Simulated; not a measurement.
# ZrC (Fm-3m): electron–phonon coupling and resistivity, part 2 of 3

The plan: relax ZrC (Fm-3m), check its phonons, and, if the lattice is stable, compute its Eliashberg function and ρ(T).

DFT PBE, scalar-relativistic, plane waves, PAW; PAW set soft_1.

So far. Step 2 (Relaxing cell and atoms): The largest force is now zero by symmetry and the largest stress component 0.013 GPa, small enough for phonons. The relaxed cell has a = 4.709 Å (conventional setting).

## (3) Electron–phonon run: q 2×2×2, k 6×6×6, scattering 12×12×12

The cheapest meshes give a first estimate and the cost of a run.

Contents of input.yaml:

```yaml
crystal:
  lattice:
    - [0.0, 2.3546372346, 2.3546372346]
    - [2.3546372346, 0.0, 2.3546372346]
    - [2.3546372346, 2.3546372346, 0.0]
  atoms:
    - { symbol: Zr, position: [0.5, 0.5, 0.5] }
    - { symbol: C, position: [0.0, 0.0, 0.0] }
kpoints:
  mp_grid: { grid: [6, 6, 6] }
hamiltonian:
  xc: pbe
  pseudopotentials: { kind: paw, paw: { folder: soft_1 } }
scf:
  occupations: { method: methfessel_paxton, width: 0.2 }
output:
  eigenvalues: true
phonons:
  method: dfpt
  qmesh: [2, 2, 2]
  temperatures: { t_max: 1000, t_step: 50 }
  qpath:
    path:
      - [[0.0, 0.0, 0.0], [0.5, 0.0, 0.5], [0.625, 0.25, 0.625]]
      - [[0.375, 0.375, 0.75], [0.0, 0.0, 0.0], [0.5, 0.5, 0.5], [0.5, 0.25, 0.75], [0.5, 0.0, 0.5]]
    npoints: 10
  electrical_resistivity:
    mesh: [12, 12, 12]
    temperatures: [20.0, 50.0, 80.0, 100.0, 150.0, 200.0, 273.0, 300.0, 400.0, 500.0, 600.0, 800.0]
  superconductivity: { mesh: [12, 12, 12], eliashberg_equations: false }
  electron_occupations: "off"
```

Run with:

```sh
$ dft run input.yaml --threads 8 --pin off --max-ram 20480MiB --backend cpu --events-out ev --progress --plain --runs-dir out
```

Numbers of over 12 decimals in the logs are rounded to 6 here.

Output:

```text
[...]
Crystal: 2 atoms, lattice volume = 26.110 Å³
Basis set: ecut = 420 eV, 531 PW (Γ), exchange–correlation on 48×48×48 points (8 copies of the dense FFT grid, shifted against one another)
Bands: 12, of which v1, the nominal top of the filled ones, is band 8 counted from 1 (7 counted from 0)
Symmetry: 48 space group operations
k-points: 16 of 216
[...]
SCF iter   1: F=—  HF=-4437.141034 eV  |F-HF|=—  |Δ(HF+E_count)|=         —  Δρ=8.51e-2  dr2=2.94e0  ethr=3.10e-3  ⟨swp⟩=5.0  Hψ=969  notcnv=0
[...]
SCF iter   8: F=-4436.509601 eV  HF=-4436.509601 eV  |F-HF|=3.64e-12  |Δ(HF+E_count)|=  1.18e-10  S|Δr|=    0.00e0  Δρ=1.23e-7  dr2=3.53e-12  ethr=1.00e-12  ⟨swp⟩=3.8  Hψ=899  notcnv=0
SCF 1 converged in 8 iterations: F = -4436.509601 eV  dr2 = 3.53e-12
[...]
SCF iter   1: F=—  HF=-4436.509603 eV  |F-HF|=—  |Δ(HF+E_count)|=         —  Δρ=1.13e-6  dr2=4.73e-10  ethr=5.55e-8  ⟨swp⟩=3.2  Hψ=1588  notcnv=0
eigensolver tolerance schedule: the retry pair's looser diagonalisation over-reported the residual by 18789.77 of it (diagonalisation noise at 0.51 of the residual, at the tolerance the schedule requests for it); recorded, not acted on — ethr = c·dr2/N_el stays at c = 1.0e-1
[...]
SCF iter   2: F=—  HF=-4436.509601 eV  |F-HF|=—  |Δ(HF+E_count)|=   1.97e-6  S|Δr|=    0.00e0  Δρ=8.44e-7  dr2=2.56e-10  ethr=2.95e-12  ⟨swp⟩=2.9  Hψ=377  notcnv=0
[...]
SCF iter   5: F=-4436.509601 eV  HF=-4436.509601 eV  |F-HF|=9.09e-12  |Δ(HF+E_count)|=  2.73e-12  S|Δr|=    0.00e0  Δρ=1.61e-7  dr2=9.55e-12  ethr=1.00e-12  ⟨swp⟩=1.8  Hψ=279  notcnv=0
SCF 2 converged in 5 iterations: F = -4436.509601 eV  dr2 = 9.55e-12
phonons: the bands overlap, so this run is a metal and interpolates without the dipole-dipole term. If the crystal is really an insulator or semiconductor, its LO-TO splitting is missing
NSCF: frozen V_eff on 16 k-points
[...]
DFPT response loops at q = (0, 0, 0) (fractional): preconditioner auto → Kerker (q_TF=auto, 2.514 Å⁻¹) (partly filled bands, converged f_vac=0.000); β = 1.00, the filter's whole step (`scf.mixing.beta` (0.50) is not read by the response loops under this deck's `scf.mixing.preconditioner`; to damp them name `kerker` or `kerker_dos`, under which they read `scf.mixing.beta`, and type it under 1.00, their step now; both keys bind the ground state too); Broyden in place of MSR1
[...]
SCF iter   1: F=—  HF=-4437.141034 eV  |F-HF|=—  |Δ(HF+E_count)|=         —  Δρ=8.51e-2  dr2=2.94e0  ethr=3.10e-3  ⟨swp⟩=5.0  Hψ=969  notcnv=0
[...]
SCF iter   8: F=-4436.509601 eV  HF=-4436.509601 eV  |F-HF|=2.73e-12  |Δ(HF+E_count)|=  1.18e-10  S|Δr|=    0.00e0  Δρ=1.24e-7  dr2=3.55e-12  ethr=1.00e-12  ⟨swp⟩=1.2  Hψ=587  notcnv=0
SCF 3 converged in 8 iterations: F = -4436.509601 eV  dr2 = 3.55e-12
[...]
SCF converged after 8 iterations
Stability not checked: this state was not tested for a lower state beside it, because cold or Methfessel-Paxton smearing, or corrected tetrahedra, fill the levels in a way that the test cannot read (fill_not_monotonic; see scf.lower_state_search)
Free energy (F): -4436.509601 eV
[...]
Internal energy: -4436.511418 eV  (E = F + TS)
E sigma→0 (E₀):  -4436.510055 eV
Entropy (-TS):   0.001817 eV (0.908 meV/atom)
Fermi energy:    14.672551 eV
Step filling:    the computed levels leave a gap of 0.2963 eV = 1.5 smearing widths at the electron count; against every level under it full and every level over it empty, smearing changes F+E_penalty+E_count by +1.842 meV and its σ→0 estimate by +1.388 meV
[...]
--- Band table (eV; the first three rows and the last of 16) ---
  k-point 0: bands = [... 4 lower, 3.4657, 15.6947, 15.6947, 15.6947, 15.8357, 15.8357, 15.8357, 17.5409]
  k-point 1: bands = [... 4 lower, 4.0633, 13.3355, 13.8714, 13.8714, 16.5987, 16.5987, 17.0298, 19.8641]
  k-point 2: bands = [... 4 lower, 5.4749, 10.8320, 12.3616, 12.3616, 18.1275, 18.1275, 18.2207, 23.0315]
  k-point 15: bands = [... 4 lower, 5.1264, 12.4894, 12.4977, 12.6882, 16.5896, 19.3128, 20.3702, 20.9707]
--- Phonons (Γ-DFPT): 2 representative perturbations + reference (Σ response iterations 8) ---
  ASR residual: 1.111e-4 → 0.000e0 eV/Å²; symmetrization residual: 8.876e-8 eV/Å²
  ASR residual per site (eV/Å²): 1.11e-4 4.82e-5
  Γ frequencies (cm⁻¹): 0.00 0.00 0.00 339.45 339.45 339.45
--- Phonons (arbitrary-q DFPT): 3 irreducible q on the 2×2×2 mesh ---
  q = [0.0000, 0.0000, 0.0000] (star 1, of the zone-centre solve; hermiticity 3.95e-8, symmetrization 6.06e-14): -0.00 0.00 0.00 339.45 339.45 339.45
  q = [0.0000, 0.0000, -0.5000] (star 4, 2 solved perturbations on 68 of 216 k-point pairs; hermiticity 8.86e-11, symmetrization 4.43e-11): 177.92 177.92 323.49 509.63 509.63 655.24
  q = [0.0000, -0.5000, -0.5000] (star 3, 4 solved perturbations in 152 linear systems a pass and spin channel, the states on 46 of 216 k-point pairs; hermiticity 1.70e-8, symmetrization 3.18e-11): 182.90 182.90 256.35 422.33 422.33 542.55
  sum rule: each row above includes the acoustic sum rule's correction from the zone centre's row sums; it moved no ω² by more than (1.04 cm⁻¹)²
  mesh force constants: q→R imaginary residual 6.03e-18; ASR residual 1.111e-4 → 0.000e0 eV/Å²; symmetrization residual 1.599e-14 eV/Å²
  interpolated dispersion: 62 rows × 6 modes
  density of states and harmonic sums: on the 24×24×24 q-mesh, interpolated from the force constants of a 2×2×2 supercell (no non-analytic term)
  largest difference from the sums on the solved wave vectors: F 4.50e-2 eV, S 7.73e-5 and C_V 3.23e-5 eV/K
  zero-point energy: 0.131593 eV/cell   skipped modes (ω ≤ 0): 3   left out of the sums: 3.62e-5 of the cell's modes: C_V's classical limit lies that fraction below 3 k_B per atom; for a crystal, a wire or a layer, F and S can be off by more, and a phonons.interpolated_qmesh denser along its periods is the remedy for the sampling
--- Electrical resistivity: potentials and phonons of a 2×2×2 supercell ---
  scattering by harmonic phonons alone, with no dipole-dipole term; scattering by other electrons, impurities, surfaces and spin disorder is left out, and so is spin–orbit coupling
  the resistivity is that of a variational response, whose dependence on the energy is improved iteratively
  at the Fermi level of each mesh (of a tensor a third of its trace):
           mesh   spin    states/(eV spin)  plasma energy (eV)         λ      λ_tr    ħω_log (meV)
       12×12×12                     0.1350              3.0121    0.2183    0.2464          37.389
          6×6×6                     0.1417              2.9077    0.2314    0.2457          38.263
          3×3×3                     0.5475              2.4451    0.3423    0.9036          36.975
  resistivity on the deck's mesh, µΩ·cm:
     T (K)       trace/3  mesh converged            xx            yy            zz    lowest order   relaxation time
     20.00     1.4169e-3              no     1.4169e-3     1.4169e-3     1.4169e-3       3.2952e-3         1.7035e-3
     50.00     2.1480e-1              no     2.1480e-1     2.1480e-1     2.1480e-1       3.7027e-1         2.2045e-1
     80.00      1.2909e0             yes      1.2909e0      1.2909e0      1.2909e0        1.7658e0          1.2799e0
    100.00      2.5260e0             yes      2.5260e0      2.5260e0      2.5260e0        3.2382e0          2.4889e0
    150.00      7.1363e0             yes      7.1363e0      7.1363e0      7.1363e0        8.4718e0          7.0021e0
    200.00      1.3178e1             yes      1.3178e1      1.3178e1      1.3178e1        1.4934e1          1.2894e1
    273.00      2.2739e1              no      2.2739e1      2.2739e1      2.2739e1        2.4832e1          2.2181e1
    300.00      2.6222e1              no      2.6222e1      2.6222e1      2.6222e1        2.8448e1          2.5559e1
    400.00      3.8564e1              no      3.8564e1      3.8564e1      3.8564e1        4.1368e1          3.7514e1
    500.00      5.0192e1              no      5.0192e1      5.0192e1      5.0192e1        5.3586e1          4.8758e1
    600.00      6.0999e1              no      6.0999e1      6.0999e1      6.0999e1        6.5243e1          5.9190e1
    800.00      8.1306e1              no      8.1306e1      8.1306e1      8.1306e1        8.7273e1          7.8679e1
  mean free path at 20 K (of a tensor a third of its trace): 366651 nm by what each carries, 247958 by the Fermi surface alone
[...]
Hall coefficient in a weak field at 80 K (a third of the trace): (none: it, or that of a finer mesh, parts from a neighbouring mesh's by over half of the finer one's) (as a tensor it moves by 60.6 % between the two finest meshes); by each state's relaxation time: 2.184e-10 m³/C; by a constant relaxation time: -7.221e-11 m³/C
[...]
the resistivity times a path that all electrons share, by the Fermi surface of the deck's mesh alone (a third of the trace): 3.513e-15 Ω·m²
  not converged in the mesh (λ; the resistivity at 20 K by 72.40 %; the resistivity at 50 K by 5.86 %; the resistivity at 273 K by 3.92 %; the resistivity at 300 K by 5.36 %; the resistivity at 400 K by 10.32 %; the resistivity at 500 K by 15.74 %; the resistivity at 600 K by 18.55 %; the resistivity at 800 K by 22.64 %): between neighbouring meshes, the two finest first, λ moves by 6.01 % and 47.91 %, λ_tr by 0.27 % [...]
  vibrations of 8 cells: unjudged by the run; compare a larger repeat
  the changes of the potential over all sites missed a rigid shift's by 0.00 % (the site terms' by 0.00 %)
  between the force constants' wavevectors the phonons are obtained by Fourier interpolation alone: phonons.electron_occupations is off
--- Superconductivity: potentials and phonons of a 2×2×2 supercell ---
  pairing by harmonic phonons, in the closed forms alone; spin fluctuations are left out, and so is spin–orbit coupling
           mesh         λ    ħω_log (meV)  μ* declared at (meV)
       12×12×12    0.2183          37.389               44.759
          6×6×6    0.2314          38.263               45.317
          3×3×3    0.3423          36.975               42.544
  λ by the species' shares of the modes' patterns: Zr 0.0964, C 0.1219
  transition temperature on the deck's mesh (K), isotropic and anisotropic, restricted to the Fermi surface (FSR) and over the full bandwidth (FBW), and the last with the density of states resolved in a narrower window:
        μ*   McMillan   Allen–Dynes      iso. FSR      iso. FBW    aniso. FSR    aniso. FBW  narrow window
      0.08      0.017         0.018             -             -             -             -              -
      0.10      0.002         0.002             -             -             -             -              -
      0.12      0.000         0.000             -             -             -             -              -
      0.13      0.000         0.000             -             -             -             -              -
      0.14      0.000         0.000             -             -             -             -              -
      0.16      0.000         0.000             -             -             -             -              -
      0.20          -             -             -             -             -             -              -
  not judged without the Eliashberg equations: between neighbouring meshes, the two finest first, λ moves by 6.01 % and 47.91 %
  vibrations of 8 cells: unjudged by the run; compare a larger repeat
[...]
```

Elapsed: 9.9 s, on 8 threads of Arm Neoverse V1, shared host; peak memory 0.47 GiB.

Numbers from this step:

- zero point energy: 0.1316 eV/cell
- share of imaginary modes in the plain interpolation between solved wavevectors: 0
- highest frequency, solved or plainly interpolated: 655.2 cm⁻¹
- Debye temperature (second moment): 718 K
- resistivity at 300 K: 26.22 μΩ cm
- coupling constant λ: 0.2183
- density of states at the Fermi level: 0.135 states/eV a spin and cell
- log mean phonon energy ħω_log: 37.39 meV
- transport coupling constant λ_tr: 0.2464, 0.2464, 0.2464 (xx, yy, zz)
- Drude plasma energy: 3.012, 3.012, 3.012 eV (xx, yy, zz)
- resistivity times mean free path: 35.13, 35.13, 35.13 × 10⁻¹⁶ Ω m² (xx, yy, zz)
- second-moment phonon energy ħω₂: 44.76 meV
- coupling λ by branch: 0.0374, 0.0385, 0.019, 0.0464, 0.0445, 0.0326 (branches by rank of frequency)

Phonon-limited, linearised Boltzmann equation on a 12x12x12 mesh. Resistivity, along x against temperature:

```
temperature (K)  resistivity, along x (μΩ cm)
             20                       0.00142
             50                         0.215
             80                          1.29
            100                          2.53
            150                          7.14
            200                          13.2
            273                          22.7
            300                          26.2
            400                          38.6
            500                          50.2
            600                            61
            800                          81.3
```

By its own test the run is not converged in the mesh. λ = 0.218 and 26.2 μΩ cm at 300 K. The run's own test puts 5 % between its two finest meshes on the component of the resistivity at 300 K that moves most, so it is not converged.

## (4) Resistivity: q 3×3×3, k 9×9×9, scattering 12×12×12

The next rung changes the q mesh, which sets the reach of the force constants and couplings; the k mesh of the density and its response; the phonon self-energy between the q points, now taken in.

input.yaml, the sections that differ from step 3:

```yaml
kpoints:
  mp_grid: { grid: [9, 9, 9] }
phonons:
  method: dfpt
  qmesh: [3, 3, 3]
  temperatures: { t_max: 1000, t_step: 50 }
  qpath:
    path:
      - [[0.0, 0.0, 0.0], [0.5, 0.0, 0.5], [0.625, 0.25, 0.625]]
      - [[0.375, 0.375, 0.75], [0.0, 0.0, 0.0], [0.5, 0.5, 0.5], [0.5, 0.25, 0.75], [0.5, 0.0, 0.5]]
    npoints: 10
  electrical_resistivity:
    mesh: [12, 12, 12]
    temperatures: [20.0, 50.0, 80.0, 100.0, 150.0, 200.0, 273.0, 300.0, 400.0, 500.0, 600.0, 800.0]
  superconductivity: { mesh: [12, 12, 12] }
# crystal, hamiltonian, scf, output: as in step 3
```

Output:

```text
[...]
Crystal: 2 atoms, lattice volume = 26.110 Å³
Basis set: ecut = 420 eV, 531 PW (Γ), exchange–correlation on 48×48×48 points (8 copies of the dense FFT grid, shifted against one another)
Bands: 12, of which v1, the nominal top of the filled ones, is band 8 counted from 1 (7 counted from 0)
Symmetry: 48 space group operations
k-points: 35 of 729
[...]
not converged in the mesh (λ): between neighbouring meshes, the two finest first, λ moves by 5.82 % and 55.60 % and the anisotropic transition temperature over the full bandwidth at μ* = 0.13 by nothing (neither mesh has one) and (not known); converged means that the two finest part by at most 2.00 % and 5.00 %
  vibrations of 27 cells: unjudged by the run; compare a larger repeat
[...]
[key lines of the parts left out:]
SCF converged after 8 iterations
Free energy (F): -4436.518623 eV
Fermi energy:    14.730389 eV
```

The job ended after 35 s (8 threads; peak memory 1.5 GiB).

This step gave:

```
zero point energy                                 : 0.1360 eV/cell
highest frequency, solved or plainly interpolated : 684.4 cm⁻¹
Debye temperature (second moment)                 : 745 K
resistivity at 300 K                              : 20.23 μΩ cm
coupling constant λ                               : 0.1788
density of states at the Fermi level              : 0.1335 states/eV a spin and cell
log mean phonon energy ħω_log                     : 41.02 meV
transport coupling constant λ_tr                  : 0.2004, 0.2004, 0.2004 (xx, yy, zz)
Drude plasma energy                               : 3.008, 3.008, 3.008 eV (xx, yy, zz)
resistivity times mean free path                  : 35.29, 35.29, 35.29 × 10⁻¹⁶ Ω m² (xx, yy, zz)
second-moment phonon energy ħω₂                   : 49.35 meV
coupling λ by branch                              : 0.0265, 0.0227, 0.0161, 0.049, 0.0395, 0.025 (branches by rank of frequency)
```

Phonon-limited, linearised Boltzmann equation on a 12x12x12 mesh. Resistivity, along x against temperature:

```
temperature (K)  resistivity, along x (μΩ cm)
             20                       0.00292
             50                         0.178
             80                         0.899
            100                          1.72
            150                          5.00
            200                          9.65
            273                          17.4
            300                          20.2
            400                          30.4
            500                          40.0
            600                          48.9
            800                          65.5
```

By its own test the run is not converged in the mesh. λ = 0.179 and 20.2 μΩ cm at 300 K, against 0.218 and 26.2 in the run with q 2×2×2, k 6×6×6, scattering 12×12×12 (-18.1 % and -22.8 %). N(E_F) moves by -1.1 % and the coupling-weighted phonon energy by +10.3 %; λ goes as N/ω², which would give -18.7 % if the matrix elements stayed.

## (5) Coupling and resistivity: q 3×3×3, k 12×12×12, scattering 16×16×16

The next rung changes the k mesh of the density and its response; the scattering mesh, which samples the Fermi surface.

input.yaml: that of step 4 with these lines changed.

```diff
@@ -9,3 +9,3 @@
 kpoints:
-  mp_grid: { grid: [9, 9, 9] }
+  mp_grid: { grid: [12, 12, 12] }
 hamiltonian:
@@ -27,4 +27,4 @@
   electrical_resistivity:
-    mesh: [12, 12, 12]
+    mesh: [16, 16, 16]
     temperatures: [20.0, 50.0, 80.0, 100.0, 150.0, 200.0, 273.0, 300.0, 400.0, 500.0, 600.0, 800.0]
-  superconductivity: { mesh: [12, 12, 12] }
+  superconductivity: { mesh: [16, 16, 16] }
```

Output:

```text
[...]
Crystal: 2 atoms, lattice volume = 26.110 Å³
Basis set: ecut = 420 eV, 531 PW (Γ), exchange–correlation on 48×48×48 points (8 copies of the dense FFT grid, shifted against one another)
Bands: 12, of which v1, the nominal top of the filled ones, is band 8 counted from 1 (7 counted from 0)
Symmetry: 48 space group operations
k-points: 72 of 1728
[...]
0.14      0.000         0.000    none_found    none_found    none_found    none_found     none_found
      0.16      0.000         0.000    none_found    none_found    none_found    none_found     none_found
      0.20          -             -    none_found    none_found    none_found    none_found     none_found
  none_found: no transition down to 0.1 K
[...]
vibrations of 27 cells: unjudged by the run; compare a larger repeat
[...]
[key lines of the parts left out:]
SCF converged after 8 iterations
Free energy (F): -4436.519886 eV
Fermi energy:    14.787868 eV
```

It took 56 s on 8 threads; peak memory 1.6 GiB.

This step gave:

| Property | Result |
| --- | --- |
| zero point energy | 0.1350 eV/cell |
| highest frequency, solved or plainly interpolated | 684.8 cm⁻¹ |
| Debye temperature (second moment) | 740 K |
| resistivity at 300 K | 19.59 μΩ cm |
| coupling constant λ | 0.1941 |
| density of states at the Fermi level | 0.1555 states/eV a spin and cell |
| log mean phonon energy ħω_log | 40.44 meV |
| transport coupling constant λ_tr | 0.2266, 0.2266, 0.2266 (xx, yy, zz) |
| Drude plasma energy | 3.142, 3.142, 3.142 eV (xx, yy, zz) |
| resistivity times mean free path | 31.73, 31.73, 31.73 × 10⁻¹⁶ Ω m² (xx, yy, zz) |
| second-moment phonon energy ħω₂ | 48.94 meV |
| coupling λ by branch | 0.029, 0.026, 0.0175, 0.0516, 0.0427, 0.0274 (branches by rank of frequency) |

By its own test the run is not converged in the mesh. λ = 0.194 and 19.6 μΩ cm at 300 K, against 0.179 and 20.2 in the run with q 3×3×3, k 9×9×9, scattering 12×12×12 (+8.6 % and -3.2 %). N(E_F) moves by +16.5 % and the coupling-weighted phonon energy by -0.8 %; λ goes as N/ω², which would give +18.4 % if the matrix elements stayed. The run's own test puts 10 % between its two finest meshes on the component of the resistivity at 300 K that moves most, more than that change.

(Part 2 of 3 ends here.)

[Logs are printed without paths, hosts, clocks, repeated set-up lines and the standing remarks that a program may print on its own settings, such as how far it seeks lower states.]

[Hosts, paths, dates, database ids (printed as entryN), source tags and the programs' standing remarks are cut or masked in the printed files.]
